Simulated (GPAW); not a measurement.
# YI3 monolayer: work function by functional and basis, part 2 of 2

Aim: the work function of both faces of YI3 monolayer, and its spread over functionals and bases. Where a layer proves gapped, the work function hangs on where the smearing puts the Fermi level, and the band edges take its place.

GPAW 26.7.0; GPAW, PAW setups; layer in a repeated cell with vacuum, relaxation of atoms and in-plane cell (the session's first sound run).

So far, upper work function (eV): step 3 (the slab's potential, PBE, GPAW) 4.90; step 4 (revPBE) 4.84; step 5 (GPAW, PAW setups) 4.98.

## 6. Self-consistent run: xc = "RPBE"

The same geometry under RPBE, to see how far the functional moves the levels against the vacuum.

The input, run.py:

```python
import json
import numpy as np
from ase import Atoms
from gpaw import GPAW, PW

slab = Atoms(
    ['I', 'I', 'I', 'Y', 'Y', 'I', 'I', 'I'],
    positions=[
        [4.95142, 0.00000, 9.00000],
        [-2.47571, 4.28806, 9.00000],
        [1.37853, 2.38769, 9.00000],
        [-0.00000, 4.45050, 10.76608],
        [3.85424, 2.22525, 10.76608],
        [2.75707, 0.00000, 12.53216],
        [-1.37853, 2.38769, 12.53216],
        [2.47571, 4.28806, 12.53216]],
    cell=[[7.70849, 0.0, 0.0], [-3.85424, 6.67575, 0.0], [0.0, 0.0, 21.5322]],
    pbc=[True, True, False])

slab.calc = GPAW(mode=PW(400), xc='RPBE', kpts={'size': (6, 6, 1), 'gamma': True},
                 occupations={'name': 'fermi-dirac', 'width': 0.05}, nbands='160%',
                 convergence={'density': 1e-05}, maxiter=200,
                 poissonsolver={'dipolelayer': 'xy'},
                 symmetry={'tolerance': 1e-3}, txt='slab.txt')
result = {}
energy = slab.get_potential_energy()
fermi = slab.calc.get_fermi_level()
v = slab.calc.get_electrostatic_potential().mean((0, 1)) - fermi
n = slab.calc.get_pseudo_density().mean((0, 1))
L = slab.cell[2, 2]
z = np.arange(len(v)) * L / len(v)
low, high = slab.positions[:, 2].min(), slab.positions[:, 2].max()
below, above = np.interp([low - 6.8, high + 6.8], z, v)
slopes = [np.interp(x, z, np.gradient(v, z)) for x in (low - 6.8, high + 6.8)]
eps = np.array([[slab.calc.get_eigenvalues(k, s) for k in range(len(slab.calc.get_ibz_k_points()))]
                for s in range(slab.calc.get_number_of_spins())]) - fermi
top, bottom = eps[eps < 0].max(), eps[eps > 0].min()
dipole = slab.get_dipole_moment()[2]
print(f'energy {energy:.4f} eV, Fermi level {fermi:.4f} eV, dipole {dipole:.5f} e A')
print(f'potential 6.8 A off the faces, from the Fermi level: lower {below:.4f} eV, upper {above:.4f} eV')
print(f'slope of the potential there: lower {slopes[0]:.5f}, upper {slopes[1]:.5f} eV/A')
print(f'nearest levels on the mesh: {top:.4f} and {bottom:.4f} eV')
print('magnetic moment', round(slab.get_magnetic_moment(), 3))
result.update(energy=energy, fermi=fermi, dipole=dipole, below=below, above=above, slopes=slopes, edges=[top, bottom],
              z=z.tolist(), v=v.tolist(), n=n.tolist(), positions=slab.positions.tolist(),
              forces=slab.get_forces(apply_constraint=False).tolist(), moments=slab.get_magnetic_moments().tolist())
json.dump(result, open('result.json', 'w'))
```

On the command line:

```
$ OMP_NUM_THREADS=1 OPENBLAS_NUM_THREADS=1 python run.py
```

Elapsed: 2.6 min, on 1 thread of Arm Neoverse V1, shared host; peak memory 0.53 GiB.

Numbers from this step:

| Property | Result |
| --- | --- |
| dipole along the normal | -9.05e-4 e·Å |
| levels nearest the Fermi level on the mesh | -1.735, 1.490 eV from the Fermi level |
| upper work function | 4.838 eV |
| lower work function | 4.833 eV |
| upper ionisation energy | 6.573 eV |

The electrostatic potential energy of an electron (without an applied field's), less the Fermi level, planar mean by z:

```
z (Å)  electrostatic potential energy of an electron (without an applied field's), less the Fermi level, planar mean (eV)
    0                                                                                                                4.84
    1                                                                                                                4.83
    2                                                                                                                4.83
    3                                                                                                                4.83
    4                                                                                                                4.83
    5                                                                                                                4.83
    6                                                                                                                4.83
    7                                                                                                                4.71
    8                                                                                                                2.44
    9                                                                                                               -12.2
   10                                                                                                               -1.53
   11                                                                                                               -5.11
   12                                                                                                               -5.00
   13                                                                                                               -4.81
   14                                                                                                                4.24
   15                                                                                                                4.81
   16                                                                                                                4.84
   17                                                                                                                4.84
   18                                                                                                                4.84
   19                                                                                                                4.84
   20                                                                                                                4.84
   21                                                                                                                4.84
```

The highest filled level lies 1.73 eV under the Fermi level, so the ionisation energy from the upper face is 4.838 + 1.73 = 6.573 eV, against 6.629 eV in the base run.

## 7. Self-consistent run: xc = "LDA"

The same geometry under LDA, to see how far the functional moves the levels against the vacuum.

Changes to run.py since step 6:

```diff
@@ -19,3 +19,3 @@
 
-slab.calc = GPAW(mode=PW(400), xc='RPBE', kpts={'size': (6, 6, 1), 'gamma': True},
+slab.calc = GPAW(mode=PW(400), xc='LDA', kpts={'size': (6, 6, 1), 'gamma': True},
                  occupations={'name': 'fermi-dirac', 'width': 0.05}, nbands='160%',
```

Wall time 2.5 min (1 thread); peak memory 0.52 GiB.

This step gave:

| Item | Value |
| --- | --- |
| dipole along the normal | -9.01e-4 e·Å |
| levels nearest the Fermi level on the mesh | -1.715, 1.311 eV from the Fermi level |
| upper work function | 5.108 eV |
| lower work function | 5.103 eV |
| upper ionisation energy | 6.823 eV |

Table of electrostatic potential energy of an electron (without an applied field's), less the Fermi level, planar mean by z:

```
z (Å)  electrostatic potential energy of an electron (without an applied field's), less the Fermi level, planar mean (eV)
    0                                                                                                                5.11
    1                                                                                                                5.10
    2                                                                                                                5.10
    3                                                                                                                5.10
    4                                                                                                                5.10
    5                                                                                                                5.10
    6                                                                                                                5.10
    7                                                                                                                4.99
    8                                                                                                                2.73
    9                                                                                                               -11.9
   10                                                                                                               -1.15
   11                                                                                                               -4.71
   12                                                                                                               -4.63
   13                                                                                                               -4.50
   14                                                                                                                4.52
   15                                                                                                                5.08
   16                                                                                                                5.11
   17                                                                                                                5.11
   18                                                                                                                5.11
   19                                                                                                                5.11
   20                                                                                                                5.11
   21                                                                                                                5.11
```

The highest filled level lies 1.72 eV under the Fermi level, so the ionisation energy from the upper face is 5.108 + 1.72 = 6.823 eV, against 6.629 eV in the base run.

## 8. OptPBE vdW: xc = "optPBE-vdW"

The same geometry under optPBE-vdW, to see how far the functional moves the levels against the vacuum (the van der Waals functionals take revPBE setups).

Changes to run.py since step 7:

```diff
@@ -19,3 +19,3 @@
 
-slab.calc = GPAW(mode=PW(400), xc='LDA', kpts={'size': (6, 6, 1), 'gamma': True},
+slab.calc = GPAW(mode=PW(400), xc='optPBE-vdW', kpts={'size': (6, 6, 1), 'gamma': True},
                  occupations={'name': 'fermi-dirac', 'width': 0.05}, nbands='160%',
```

Run time: 3 min. Hardware: 1 thread; peak memory 1.1 GiB.

This step gave:

```yaml
dipole_along_the_normal: -9.05e-4 e·Å
levels_nearest_the_fermi_level_on_the_mesh: -1.811, 1.355 eV from the Fermi level
upper_work_function: 5.003 eV
lower_work_function: 4.998 eV
upper_ionisation_energy: 6.814 eV
```

The highest filled level lies 1.81 eV under the Fermi level, so the ionisation energy from the upper face is 5.003 + 1.81 = 6.814 eV, against 6.629 eV in the base run.

## 9. Real-space grid: mode = "fd"

A real-space grid is a second complete basis, so it checks the plane-wave result.

Changes to run.py since step 8:

```diff
@@ -3,3 +3,3 @@
 from ase import Atoms
-from gpaw import GPAW, PW
+from gpaw import GPAW
 
@@ -19,3 +19,3 @@
 
-slab.calc = GPAW(mode=PW(400), xc='optPBE-vdW', kpts={'size': (6, 6, 1), 'gamma': True},
+slab.calc = GPAW(mode='fd', h=0.18, xc='PBE', kpts={'size': (6, 6, 1), 'gamma': True},
                  occupations={'name': 'fermi-dirac', 'width': 0.05}, nbands='160%',
```

The job ended after 8.3 min (1 thread; peak memory 2 GiB).

Numbers from this step:

| Property | Result |
| --- | --- |
| dipole along the normal | -0.001474 e·Å |
| levels nearest the Fermi level on the mesh | -1.692, 1.455 eV from the Fermi level |
| upper work function | 4.937 eV |
| lower work function | 4.932 eV |
| upper ionisation energy | 6.629 eV |

The electrostatic potential energy of an electron (without an applied field's), less the Fermi level, planar mean by z:

z (Å), electrostatic potential energy of an electron (without an applied field's), less the Fermi level, planar mean (eV) and a bar from the least value:
```
        0        4.9 ##############################
        1        4.9 ##############################
        2        4.9 ##############################
        3        4.9 ##############################
        4        4.9 ##############################
        5        4.9 ##############################
        6        4.9 ##############################
        7        4.8 ##############################
        8        2.6 ##########################
        9      -12.1 
       10       -1.4 ###################
       11       -5.0 #############
       12       -4.9 #############
       13       -4.7 #############
       14        4.3 #############################
       15        4.9 ##############################
       16        4.9 ##############################
       17        4.9 ##############################
       18        4.9 ##############################
       19        4.9 ##############################
       20        4.9 ##############################
       21        4.9 ##############################
```

The highest filled level lies 1.69 eV under the Fermi level, so the ionisation energy from the upper face is 4.937 + 1.69 = 6.629 eV, against 6.629 eV in the base run.

## 10. Atomic orbitals: mode = "lcao"

Atom-centred orbitals end a few angstrom from the surface, which tests how much the density's tail matters.

Changes to run.py since step 9:

```diff
@@ -19,4 +19,4 @@
 
-slab.calc = GPAW(mode='fd', h=0.18, xc='PBE', kpts={'size': (6, 6, 1), 'gamma': True},
-                 occupations={'name': 'fermi-dirac', 'width': 0.05}, nbands='160%',
+slab.calc = GPAW(mode='lcao', basis='dzp', h=0.18, xc='PBE', kpts={'size': (6, 6, 1), 'gamma': True},
+                 occupations={'name': 'fermi-dirac', 'width': 0.05}, nbands='120%',
                  convergence={'density': 1e-05}, maxiter=200,
```

Elapsed: 53 s, on 1 thread; peak memory 0.66 GiB.

This step gave:

```
levels nearest the Fermi level on the mesh : -1.892, 1.215 eV from the Fermi level
upper work function                        : 4.531 eV
lower work function                        : 4.526 eV
upper ionisation energy                    : 6.423 eV
```

The highest filled level lies 1.89 eV under the Fermi level, so the ionisation energy from the upper face is 4.531 + 1.89 = 6.423 eV, against 6.629 eV in the base run.

## 11. The ladder

Times are for 1 thread of Arm Neoverse V1, shared host. The runs compared:

```
no.         run  upper ionisation energy (eV)     time  memory (GiB)
  1          pw                         6.629  2.6 min          0.53
  2      revPBE                         6.565  2.6 min          0.53
  3     vdW DF2                         6.901    3 min           1.1
  4        RPBE                         6.573  2.6 min          0.53
  5         LDA                         6.823  2.5 min          0.52
  6  optPBE vdW                         6.814    3 min           1.1
  7          fd                         6.629  8.3 min           2.0
  8        lcao                         6.423     53 s          0.66
```

## 12. Side by side

Results and costs are gathered.

This step: comparison of work functions, dipole and cost (GPAW 26.7.0).

Ladder, by row:

```
      step  code  work function, upper (eV)  work function, lower (eV)  dipole (e Å)  wall time (s)  peak memory (GiB)  threads
        pw  GPAW                      4.904                      4.898      -9.04e-4          153.9               0.53        1
    revPBE  GPAW                       4.84                      4.835      -9.05e-4          154.8               0.53        1
   vdW-DF2  GPAW                      4.984                      4.978      -9.06e-4          181.7               1.15        1
      RPBE  GPAW                      4.838                      4.833      -9.05e-4          154.1               0.53        1
       LDA  GPAW                      5.108                      5.103      -9.01e-4          150.9               0.52        1
optPBE-vdW  GPAW                      5.003                      4.998      -9.05e-4          181.3               1.15        1
        fd  GPAW                      4.937                      4.932     -0.001474          495.9               2.03        1
      lcao  GPAW                      4.531                      4.526     -0.001474          53.22               0.66        1
```

## 13. A changed run

One more run, with changed settings.

This step: GPAW, PAW setups; slab in vacuum (GPAW 26.7.0).

Changes to run.py since step 10:

```diff
@@ -3,3 +3,4 @@
 from ase import Atoms
-from gpaw import GPAW
+from gpaw import GPAW, PW
+from gpaw.external import ConstantElectricField
 
@@ -19,6 +20,7 @@
 
-slab.calc = GPAW(mode='lcao', basis='dzp', h=0.18, xc='PBE', kpts={'size': (6, 6, 1), 'gamma': True},
-                 occupations={'name': 'fermi-dirac', 'width': 0.05}, nbands='120%',
-                 convergence={'density': 1e-05}, maxiter=200,
+slab.calc = GPAW(mode=PW(400), xc='PBE', kpts={'size': (6, 6, 1), 'gamma': True},
+                 occupations={'name': 'fermi-dirac', 'width': 0.05}, nbands='160%',
+                 convergence={'density': 1e-05}, maxiter=75,
                  poissonsolver={'dipolelayer': 'xy'},
+                 external=ConstantElectricField(3.0, [0, 0, 1]),
                  symmetry={'tolerance': 1e-3}, txt='slab.txt')
```

Run time: 28 min. Hardware: 1 thread; peak memory 0.87 GiB.

The run finished. A setting was moved off its sound value on purpose, so it serves as a test and not as the result.

The fault put into the input: a field far too strong (field = 3.0).

Side by side:

```
                     quantity  this run  sound run  difference
dipole along the normal (e·Å)    8.7966  -9.040e-4        8.80
```

One result that differs is the dipole along the normal, 8.80 e·Å against -9.0e-4 e·Å.

## 14. Summary of results

```json
{"work function, upper and lower face (Fermi level placed in the gap by the smearing)": "4.904 and 4.898 eV", "ionisation energy from the upper face (highest filled level on the mesh)": "6.63 eV", "electron affinity from the upper face (lowest empty Kohn-Sham level on the mesh)": "3.48 eV", "dipole along the normal": "-9.0e-4 e Å, near the numerical noise"}
```

**Reading.** With plane waves and PBE the ionisation energy from the upper face is 6.63 eV and the Kohn-Sham electron affinity 3.48 eV. The levels nearest the Fermi level on the mesh lie 3.15 eV apart, so the slab is gapped there: the smearing puts the Fermi level inside the gap, and from either face the ionisation energy is the work function plus 1.7 eV. Both are Kohn-Sham levels on the mesh, and semilocal gaps are too small, so the affinity tends to come out too large and the ionisation energy too small. Work functions of a gapped slab move with the place of the Fermi level in the gap; over the runs without a planted fault the highest filled level on the mesh lies 6.42 (lcao) to 6.90 eV (vdW-DF2) under the upper vacuum level. The starting lattice was a guess from atomic radii; the relaxation moved it by -5 %. With elements this heavy, spin-orbit coupling can move band edges by tenths of an eV. The small printed dipole stands for a step of 3.2 meV from the lower to the upper face, and the probes find 5.2 meV; values this small are near the numerical noise of both. The layer's cell and atoms come from the relaxation; spin-orbit coupling and temperature are left out.

[Logs are printed without paths, hosts, clocks, repeated set-up lines and the standing remarks that a program may print on its own settings, such as how far it seeks lower states.]

[Hosts, paths, dates, database ids (printed as entryN), source tags and the programs' standing remarks are cut or masked in the printed files.]
